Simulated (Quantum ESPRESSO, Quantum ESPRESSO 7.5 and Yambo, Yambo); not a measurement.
# How the form of the self-energy moves the gap of AlN (honeycomb monolayer)

Aim: compare treatments of exchange, screening and correlation for the gap of AlN (honeycomb monolayer).

Program: Quantum ESPRESSO 7.5 and Yambo 5.3.0. Level of theory: PBE and many-body steps on it, plane waves. Results are calculated unless marked as measured.

## (1) The structure

The cell holds 2 atoms: 1 Al and 1 N. Its edges and angles: a = 3.127 Å, b = 3.127 Å, c = 14.000 Å, α = 90.0°, β = 90.0°, γ = 120.0°. Vacuum lies along c.

The structure was relaxed with PBE. The runs that relaxed it are not among those shown.

## (2) Empty states on the mesh, 12×12×1 mesh, 161 bands

This step: Quantum ESPRESSO 7.5; DFT, PBE, plane waves, norm-conserving pseudopotentials.

The sums over transitions need many empty states on a uniform mesh; this step solves for them.

The input, pw.in:

```
&control
  calculation = 'nscf'
  prefix = 'x'
  outdir = 'o'
  pseudo_dir = 'pseudo'
/
&system
  ibrav = 0
  nat = 2
  ntyp = 2
  ecutwfc = 72.0
  nbnd = 161
  force_symmorphic = .true.
/
&electrons
  conv_thr = 1e-9
  electron_maxstep = 80
  diago_full_acc = .true.
  diago_thr_init = 5e-6
/
ATOMIC_SPECIES
  Al 26.982 Al.upf
  N 14.007 N.upf
CELL_PARAMETERS angstrom
  3.1271796065 -0.0000000001 0.0000000000
  -1.5635898031 2.7082169815 0.0000000000
  0.0000000000 0.0000000000 14.0000000000
ATOMIC_POSITIONS crystal
  Al 0.3333333333 0.6666666667 0.5000000000
  N 0.6666666667 0.3333333333 0.5000000000
K_POINTS automatic
  12 12 1 0 0 0
```

The run is started by

```console
$ OMP_NUM_THREADS=1 mpirun -n 8 pw.x -nk 4 -in pw.in > pw.out
```

Output:

```text
Program PWSCF v.7.5 starts

     This program is part of the open-source Quantum ESPRESSO suite
     for quantum simulation of materials; please cite
         "P. Giannozzi et al., J. Phys.:Condens. Matter 21 395502 (2009);
         "P. Giannozzi et al., J. Phys.:Condens. Matter 29 465901 (2017);
         "P. Giannozzi et al., J. Chem. Phys. 152 154105 (2020);
     in publications or presentations arising from this work. More details at

     Atomic positions and unit cell read from directory:
     o/x.save/

     Message from routine setup:
[...]
69.1828

          k = 0.0000 0.1925 0.0000 (  8202 PWs)   bands (ev):

[...]
35.5822  36.3263  36.4159  38.0289  38.5531  38.7002  39.4319  39.8330
     [... 9 further rows ...]
    67.6958  67.7011  68.4290  68.7978  68.9820  69.0991  69.2165  70.1324
    70.4291

          k = 0.0000 0.2887 0.0000 (  8228 PWs)   bands (ev):

     [... further k-points ...]

     highest occupied, lowest unoccupied level (ev):    -3.1322   -0.2256

     XML data file, pseudopotentials, collected wavefunctions

=------------------------------------------------------------------------------=
   JOB DONE.
=------------------------------------------------------------------------------=
```

Wall time 33 s (8 MPI ranks of Arm Neoverse V1, shared host); peak memory 0.84 GiB.

Numbers from this step:

```yaml
gap: 2.907 eV
k_of_the_valence_top: 0.3333, 0.3333, 0
k_of_the_conduction_bottom: 0, 0, 0
least_direct_gap: 3.616 eV
k_points_computed: 19
lowest_point_of_the_top_converged_band_above_the_valence_top: 68.9329 eV
```

On this mesh the gap is 2.907 eV.

The density comes from a self-consistent run that is not shown.

## (3) Conversion and set-up

This step: Yambo 5.3.0; conversion and set-up on PBE, plane waves, norm-conserving pseudopotentials.

The states are converted to the many-body program's format and the q mesh is built.

The run is started by

```console
$ (cd o/x.save; p2y > p2y.log; mv SAVE ../..); yambo > setup.log
```

Output:

```text
 Yambo, version 5.3.0

 [02] CORE Variables Setup
 =========================

  [02.01] Unit cells
  ==================

  Cell kind             :  HCP
  Atoms in the cell     :  Al  N
  number of Al atoms    :  1
  number of N  atoms    :  1

  List of atomic masses
  Mass of Al    :  26.98200
  Mass of N     :  14.00700

  List of atomic coordinates    : [cc]
  Al1       : -0.10650E-09   3.4119       13.228      order 1
  N1       :   2.95476   1.70593  13.22808  order 2

  Alat factors          :   5.90951   5.11779  26.45617 [a.u.]
  Direct lattice volume :  800.1307 [a.u.]
[...]
rlu = crystal or reduced units; cc = cartesian coordinates; iku = interal k-units

 Q [ 1]         [rlu]:  0.000000  0.000000  0.000000
 Q [ 2]         [rlu]:  0.60293E-17  0.83333E-01   0.0000
 Q [ 3]         [rlu]:  0.12059E-16  0.16667       0.0000
[...]
Q [ 8]         [rlu]:  0.083333  0.083333  0.000000
 Q [ 9]         [rlu]:  0.083333  0.166667  0.000000
 Q [10]         [rlu]:  0.083333  0.250000  0.000000
     [... 7 further rows ...]
 Q [18]         [rlu]:  0.250000  0.333333  0.000000
 Q [19]         [rlu]:  0.333333  0.333333  0.000000

  [03.01] X indexes
  =================

   [03.01.01] Sigma indexes
   ========================

 [06] Game Over & Game summary
```

## (4) G0W0, Godby-Needs plasmon pole

G0W0 replaces the xc potential by the self-energy, built once from these orbitals. Only a window of levels is corrected, while the sums run over the empty bands that the input names.

This step: G0W0 on PBE, plane waves, norm-conserving pseudopotentials.

The input, gw2.in:

```
HF_and_locXC
gw0
dyson
ppa
em1d
rim_cut
rim_w
RandQpts= 3000000
RandGvec= 100 RL
CUTGeo= "slab z"
RandGvecW= 9 RL
EXXRLvcs= 72 Ry
VXCRLvcs= 288 Ry
Chimod= "HARTREE"
% BndsRnXp
 1 | 77 |
%
NGsBlkXp= 9.5 Ry
% LongDrXp
 1 | 1 | 0 |
%
% GbndRnge
 1 | 77 |
%
DysSolver= "n"
ExtendOut
PPAPntXp= 27.21138 eV
% QPkrange
 19 | 19 | 3 | 6 |
 1 | 1 | 3 | 6 |
%
```

The run is started by

```console
$ OMP_NUM_THREADS=1 mpirun -n 8 yambo -F gw2.in -J gw2 -C gw2 > gw2.log
```

Output:

```text
 Yambo, version 5.3.0

 [02] CORE Variables Setup
 =========================

  [... cell, symmetries and grids as in the set-up ...]

  [02.05] Energies & Occupations
  ==============================

  [X] === General ===
  [X] Electronic Temperature                        :  0.000000  0.000000 [eV K]
  [X] Bosonic    Temperature                        :  0.000000  0.000000 [eV K]
  [X] Finite Temperature mode                       : no
  [X] El. density                                   :  0.67472E+23 [cm-3]
  [X] Fermi Level                                   : -3.132213 [eV]

  [X] === Gaps and Widths ===
  [X] Conduction Band Min                           :  2.906608 [eV]
  [X] Valence Band Max                              :  0.000000 [eV]
  [X] Filled Bands                                  :   4
  [X] Empty Bands                                   :    5  161
  [X] Direct Gap                                    :  3.616364 [eV]
  [X] Direct Gap localized at k                     :  1
  [X] Indirect Gap                                  :  2.906608 [eV]
  [X] Indirect Gap between kpts                     :  19   1
  [X] Last valence band width                       :  1.221556 [eV]
  [X] 1st conduction band width                     :  3.104217 [eV]

 [03] Transferred momenta grid and indexing
 ==========================================

 IBZ Q-points                                      :  19
 BZ  Q-points                                      :  144

 K/Q-points units:
 rlu = crystal or reduced units; cc = cartesian coordinates; iku = interal k-units

 Q [ 1]         [rlu]:  0.000000  0.000000  0.000000
 Q [ 2]         [rlu]:  0.60293E-17  0.83333E-01   0.0000
 Q [ 3]         [rlu]:  0.12059E-16  0.16667       0.0000
 Q [ 4]         [rlu]:  0.18088E-16  0.25000       0.0000
 Q [ 5]         [rlu]:  0.24117E-16  0.33333       0.0000
 Q [ 6]         [rlu]:  0.30146E-16  0.41667       0.0000
 Q [ 7]         [rlu]: -0.36176E-16 -0.50000       0.0000
 Q [ 8]         [rlu]:  0.083333  0.083333  0.000000
 Q [ 9]         [rlu]:  0.083333  0.166667  0.000000
 Q [10]         [rlu]:  0.083333  0.250000  0.000000
     [... 7 further rows ...]
 Q [18]         [rlu]:  0.250000  0.333333  0.000000
 Q [19]         [rlu]:  0.333333  0.333333  0.000000

 [04] Coloumb potential Random Integration (RIM)
 ===============================================

 Performing RIM of v_slab

  [04.01] RIM initialization
  ==========================

  * Diagonal components only detected *

  8 x (sBL volume)        :  0.017223 [a.u.]
  sBZ random points       :  3000000
  Points outside the sBZ  :  24000829
  RL volume               :  0.310012 [a.u.]
  Integrated volume       :  0.310001 [a.u.]

  [04.02] RIM integrals
  =====================

  Gamma point sphere radius             :  0.024023 [a.u.]
  Points outside the sphere             :  2398884
  [Int_sBZ(q=0) 1/q^2]*(Vol_sBZ)^(-1/3) =:  6.946042
                                 should be <:  7.795600

  Summary of Coulomb integrals for non-metallic bands |Q|[au] RIM/Bare

  Q [1] 0.100000E-4 0.891021 * Q [2] 0.102310 0.796960
  Q [8] 0.177205 0.933211 * Q [3] 0.204619 0.957449
  Q [9] 0.270686 0.988528 * Q [4] 0.306929 0.996262
  Q [13] 0.354411 1.001460 * Q [10] 0.368882 1.002368
  Q [5] 0.409238 1.003857 * Q [14] 0.445957 1.004362
  Q [11] 0.468841 1.004455 * Q [6] 0.511548 1.004349
  Q [17] 0.531616 1.004214 * Q [15] 0.541371 1.004151
  Q [12] 0.569636 1.003934 * Q [7] 0.613857 1.003459
  Q [18] 0.622325 1.003483 * Q [16] 0.638923 1.003350
  Q [19] 0.708822 1.002807
  Non-periodic chartesian directions : none
  Optical renormalization            :  26.45617 [au]
  Polarizability dimension           : length

 [05] Coloumb potential CutOffslab
 =================================

 Cut directionsZ
 Slab Cutoff:Z
 Symmetry test passed : yes

 [06] Dipoles
 ============

  [06.01] Setup: observables and procedures
  =========================================

 [07] Dynamic Dielectric Matrix (PPA)
 ====================================

[...]
<3|nlXC|3> = -19.22672  0.15175E-17 <3|lXC|3> = -13.87704 -0.47204E-16
 <4|nlXC|4> = -19.03998 -0.10852E-16 <4|lXC|4> = -15.13171  0.56645E-15
 <5|nlXC|5> = -2.615925  0.96949E-18 <5|lXC|5> = -6.808353  0.24516E-31
 <6|nlXC|6> = -4.388834  0.12482E-18 <6|lXC|6> = -9.320350  0.94408E-16

  [08.01] Hartree-Fock occupations report
  =======================================

  [Hartree-Fock] === General ===
  [Hartree-Fock] Electronic Temperature             :  0.000000  0.000000 [eV K]
  [Hartree-Fock] Bosonic    Temperature             :  0.000000  0.000000 [eV K]
  [Hartree-Fock] Finite Temperature mode            : no
  [Hartree-Fock] El. density                        :  0.67472E+23 [cm-3]
  [Hartree-Fock] Fermi Level                        : -3.132213 [eV]

  [Hartree-Fock] === Gaps and Widths ===
  [Hartree-Fock] Conduction Band Min                :  3.166891 [eV]
  [Hartree-Fock] Valence Band Max                   : -0.092198 [eV]
  [Hartree-Fock] Filled Bands                       :   4
  [Hartree-Fock] Empty Bands                        :    5  161
  [Hartree-Fock] Direct Gap                         :  3.932922 [eV]
  [Hartree-Fock] Direct Gap localized at k          :  2
  [Hartree-Fock] Indirect Gap                       :  3.259090 [eV]
  [Hartree-Fock] Indirect Gap between kpts          :  18   2
  [Hartree-Fock] Last valence band width            :  4.924103 [eV]
  [Hartree-Fock] 1st conduction band width          :  7.036362 [eV]

 [09] Dyson equation: Newton solver
 ==================================

  [09.01] RIM-W interpolation
  ===========================

  [WARNING] RIM-W works only for 2D semiconductors with slab cutoff
  Found compatible q grid: 2D
  q_min[ 1 ]:  0.83333E-01  0.41289E-11   0.0000     [rlu]
   0.083333  0.041667  0.000000 [iku]
  q_min[ 2 ]:  0.60293E-17  0.83333E-01   0.0000     [rlu]
   0.30771E-11  0.83333E-01   0.0000     [iku]
  G-vectors :   9
  G-vectors loaded:   63
  Number of interpolated frequencies:  2

  Evaluating coefficients q = 0
  Evaluating coefficients q = 0

  [09.02] RIM-W integrals
  =======================

  8 x (sBL volume)        :  0.017223 [a.u.]
  sBZ random points       :  3000000
  Points outside the sBZ  :  24000829
  RL volume               :  0.310012 [a.u.]
  Integrated volume       :  0.310001 [a.u.]

  [09.03] RIM integrals
  =====================

  Comparison between head Wc = W - v averages: < Wc > [au] RIM-W/RIM

   < -Wc [Q = 1] > 0.670429E-2 0.442498E-5 * < -Wc [Q = 2] > 0.002505 0.002464
   < -Wc [Q = 3] > 0.688195E-3 0.682963E-3 * < -Wc [Q = 4] > 0.269884E-3 0.267899E-3
   < -Wc [Q = 5] > 0.129855E-3 0.129110E-3 * < -Wc [Q = 6] > 0.713938E-4 0.710723E-4
   < -Wc [Q = 7] > 0.429032E-4 0.427453E-4 * < -Wc [Q = 8] > 0.929832E-3 0.923191E-3
   < -Wc [Q = 9] > 0.366205E-3 0.363650E-3 * < -Wc [Q = 10] > 0.170632E-3 0.169659E-3
   < -Wc [Q = 11] > 0.909580E-4 0.905519E-4 * < -Wc [Q = 12] > 0.533717E-4 0.531786E-4
   < -Wc [Q = 13] > 0.189701E-3 0.188677E-3 * < -Wc [Q = 14] > 0.104877E-3 0.104456E-3
   < -Wc [Q = 15] > 0.622906E-4 0.620977E-4 * < -Wc [Q = 16] > 0.392468E-4 0.391504E-4
   < -Wc [Q = 17] > 0.658965E-4 0.657096E-4 * < -Wc [Q = 18] > 0.428353E-4 0.427464E-4
   < -Wc [Q = 19] > 0.298412E-4 0.298009E-4

  Comparison between head Wc = W - v averages: < Wc > [au] RIM-W/RIM

   < -Wc [G = 1,G`=0] > 0.670429E-2 0.442498E-5 * < -Wc [G = 2,G`=0] >-0.472597E-3  0.00000
   < -Wc [G = 3,G`=0] >-0.472597E-3  0.00000 * < -Wc [G = 4,G`=0] > 0.197793E-4  0.00000
   < -Wc [G = 5,G`=0] > 0.197793E-4  0.00000 * < -Wc [G = 6,G`=0] >-0.122913E-4  0.00000
   < -Wc [G = 7,G`=0] >-0.122913E-4  0.00000 * < -Wc [G = 8,G`=0] >-0.132096E-6  0.00000
   < -Wc [G = 9,G`=0] >-0.132096E-6  0.00000

 [10] G0W0 (W PPA)
 =================

 [  GW  ] Bands range     :    1   77
 [GW/PPA] G damping       :  0.100000 [eV]

 QP @ state[ 1 ] K range:  1  1
 QP @ state[ 1 ] b range:   3   6
 QP @ state[ 2 ] K range:  19  19
 QP @ state[ 2 ] b range:   3   6

  Sc/G bands                                       :    1   77
  Sc/G damping                                     :  0.100000 ev
  Sc bands terminator                              : no
  Sx RL components                                 :   8177

  QP @ state[ 1 ] K range                          :  1  1
  QP @ state[ 1 ] b range                          :   3   6
  QP @ state[ 2 ] K range                          :  19  19
  QP @ state[ 2 ] b range                          :   3   6
  GF energies kind                                 : Perdew, Burke & Ernzerhof(X)+Perdew, Burke & Ernzerhof(C)
  GF WF`s kind                                     : Perdew, Burke & Ernzerhof(X)+Perdew, Burke & Ernzerhof(C)
  Xs energies kind                                 : Perdew, Burke & Ernzerhof(X)+Perdew, Burke & Ernzerhof(C)
  Xs WF`s kind                                     : Perdew, Burke & Ernzerhof(X)+Perdew, Burke & Ernzerhof(C)

 [14] Game Over & Game summary
```

Hardware: 8 MPI ranks.

This step gave:

```
G0W0 gap on the points computed              : 5.081 eV
starting gap on the mesh                     : 2.907 eV
k of the valence top                         : 0.3333, 0.3333, 0
k of the conduction bottom                   : 0, 0, 0
least direct G0W0 gap on the computed points : 5.687 eV
Z at the valence top                         : 0.7899
Z at the conduction bottom                   : 0.8659
```

The gap on the mesh goes from 2.91 eV to 5.08 eV, a correction of +2.17 eV.

(Continued in part 2 of 2.)

[Paths, hosts, dates, memory and timing lines, banners, echoed tables and standing remarks are left out of the program output.]

[Logs are printed without paths, hosts, clocks, repeated set-up lines and the standing remarks that a program may print on its own settings, such as how far it seeks lower states.]

[Runs of the session that timed out or met a known fault of the program may be left out.]

[Hosts, paths, dates, database ids (printed as entryN), source tags and the programs' standing remarks are cut or masked in the printed files.]
